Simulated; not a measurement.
# Calculated records

```
The 1T-PbCl2 bilayer (AA) between two gates
1.0
     4.23606    0.00000    0.00000
    -2.11803    3.66853    0.00000
     0.00000    0.00000   47.38838
Cl Pb
4 2
Direct
  0.66667 0.33333 0.41044
  0.33333 0.66667 0.47312
  0.66667 0.33333 0.52688
  0.33333 0.66667 0.58956
  0.00000 0.00000 0.44174
  0.00000 0.00000 0.55826
# method: plane-wave DFT, LDA, built-in PAW (and 2 further levels or steps)
# program: unnamed code
# settings of one run: cutoff 420 eV, 48×48×1 k-mesh, Fermi-Dirac occupations, smearing width 0.02585 eV, 2 layers, stack 1T-PbCl2 bilayer (AA), gates two, alike, added electrons 0, PAW set soft 2, distance from the layer to a gate 6 Å
# cost: 10 runs, 53 min in all on 4 threads of Arm Neoverse V1, shared host (the runs of this entry)
# notes: The program’s warnings: xc potential rough in thin density. Spin-orbit coupling is left out, which matters for the bands of elements this heavy.
# gap with uncharged gates: 2.58 eV
# gate voltage at 10×10¹³ holes per cm²: -6.29 V
# gate voltage at 10×10¹³ electrons per cm²: +6.38 V
# total capacitance near 6.5×10¹³ holes per cm²: 3.21 µF/cm²
```

[Logs are printed without paths, hosts, clocks, repeated set-up lines and the standing remarks that a program may print on its own settings, such as how far it seeks lower states.]

[Hosts, paths, dates, database ids (printed as entryN), source tags and the programs' standing remarks are cut or masked in the printed files.]

[Maps of the electrostatic potential energy from the program leave out the sawtooth potential of an applied field or a dipole correction, so their vacuum need not be flat; planar profiles and work functions include it.]
